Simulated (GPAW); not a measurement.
# Calculated records

Some values are withheld and marked by numbers in brackets.

```xyz
8
Lattice="2.892 0.000 0.000 0.000 2.892 0.000 0.000 0.000 30.315" Properties=species:S:1:pos:R:3 subject="A 8-layer slab of Ag(100) in an electric field" method="GPAW, PAW setups; slab in vacuum (and 2 further levels or steps)" program="GPAW 26.7.0" settings_of_one_run="mode pw, cutoff 400 eV, PBE, k mesh (11, 11), fermi-dirac smearing, smearing width 0.1 eV, nbands 160, dipole on, probe 5.8 Å" cost="9 runs, 4.6 h in all on 1 thread of Arm Neoverse V2, shared host (the runs of this entry)" notes="The in-plane lattice was kept as typed, which isn’t the functional’s own and leaves some strain; spin-orbit coupling and temperature are left out." work_function_upper_and_lower_face="4.313 and 4.318 eV" dipole_along_the_normal="2.6e-4 e Å" induced_dipole_per_field="[1]" out_of_plane_polarisability_per_area_alpha_eps_0_a="17.7 Å"
Ag    1.446    1.446    8.000
Ag    0.000    0.000   10.045
Ag    1.446    1.446   12.090
Ag    0.000    0.000   14.135
Ag    1.446    1.446   16.259
Ag    0.000    0.000   18.385
Ag    1.446    1.446   20.514
Ag    0.000    0.000   22.593
```

**Question.** What are the withheld values?

[1] induced dipole per field (Ag(100)): 0.820 e Å per V/Å. The field induces 0.820 e Å per V/Å, a polarisable thickness α/(ε0 A) of 17.7 Å beside 14.6 Å between the outermost nuclei. A perfect conductor would give the distance between its two image planes; a dielectric of thickness t gives t(1 - 1/ε).

[Logs are printed without paths, hosts, clocks, repeated set-up lines and the standing remarks that a program may print on its own settings, such as how far it seeks lower states.]

[Hosts, paths, dates, database ids (printed as entryN), source tags and the programs' standing remarks are cut or masked in the printed files.]
